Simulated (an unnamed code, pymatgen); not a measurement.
# Powder pattern of BeGeBi2

```
sample
1.0
    6.1104877000     0.0000000000     0.0000000000
    0.0000000000     6.1104877000     0.0000000000
    0.0000000000     0.0000000000    12.3716161200
Bi Ge Be
8 4 4
Direct
0.28555000 0.75000000 0.12500000
0.71445000 0.25000000 0.12500000
0.25000000 0.21445000 0.37500000
0.75000000 0.78555000 0.37500000
0.78555000 0.25000000 0.62500000
0.21445000 0.75000000 0.62500000
0.75000000 0.71445000 0.87500000
0.25000000 0.28555000 0.87500000
0.00000000 0.50000000 0.25000000
0.00000000 0.00000000 0.00000000
0.50000000 0.00000000 0.75000000
0.50000000 0.50000000 0.50000000
0.50000000 0.00000000 0.25000000
0.50000000 0.50000000 0.00000000
0.00000000 0.50000000 0.75000000
0.00000000 0.00000000 0.50000000
```

The structure is made up (other elements in a known structure type) and was relaxed with DFT (PBE) in that symmetry; it need not be stable.

Predict the lines for Cu Kα1 X-rays, λ = 1.54056 Å, 10° to 50° (lines of intensity 0.5 or more), with isotropic B of 1.21 Å² (Bi), 1.36 Å² (Ge) and 2.2 Å² (Be).

```csv
2θ (°),d (Å),I,hkl
25.119,3.5422,100.0,112
26.046,3.4182,4.9,103
28.842,3.0929,11.3,004
29.206,3.0552,19.4,200
33.557,2.6684,9.3,211
39.250,2.2934,1.6,105
39.528,2.2779,2.8,213
41.511,2.1736,33.4,204
41.777,2.1604,15.0,220
45.072,2.0098,3.6,301
48.904,1.8609,15.2,116
49.370,1.8444,24.1,312
49.664,1.8342,1.4,215
49.895,1.8262,0.6,303
```

The strongest lines are 112 at 25.12°, 204 at 41.51° and 312 at 49.37°. These are simulated lines (pymatgen; kinematic powder X-ray diffraction, neutral independent atoms without anomalous dispersion, Lorentz-polarisation factor of an unpolarised beam without monochromator).

Intensity goes as |F|² × multiplicity × Lorentz-polarisation factor, with F = Σ f exp(−B s²) × Σ exp 2πi(hx + ky + lz) over the elements, s = sin θ/λ (f in electrons):

| hkl | s (Å⁻¹) | Bi: f·T × phase sum | Ge: f·T × phase sum | Be: f·T × phase sum | abs F | m | LP | I |
| --- | --- | --- | --- | --- | --- | --- | --- | --- |
| 112 | 0.141 | 73.32 × (0.00+7.80i) | 27.12 × (4.00) | 2.45 × (4.00) | 584.1 | 8 | 39.4 | 100.0 |
| 303 | 0.274 | 58.76 × (-1.76+1.76i) | 20.73 × (2.00-2.00i) | 1.48 × (-2.00+2.00i) | 91.5 | 8 | 8.8 | 0.5 |
| 204 | 0.230 | 63.59 × (7.61) | 22.79 × (4.00) | 1.69 × (4.00) | 581.7 | 8 | 13.3 | 33.4 |

For 112, |F| is 83 % of what all atoms in phase would give; for 303 it is 16 %.

Wall times of the underlying runs (BeGeBi2), all on 4 threads of Arm Neoverse V1, shared host:

| program | run | level | atoms | k-mesh | cutoff | wall time |
| --- | --- | --- | --- | --- | --- | --- |
| pymatgen | X-ray powder pattern | – | – | – | – | 1.8 s |
| unnamed code | cell relaxation | PBE | 8 | 6×6×6 | 420 eV | 48 s |

[Logs are printed without paths, hosts, clocks, repeated set-up lines and the standing remarks that a program may print on its own settings, such as how far it seeks lower states.]

[A formula made up here can match a known compound.]
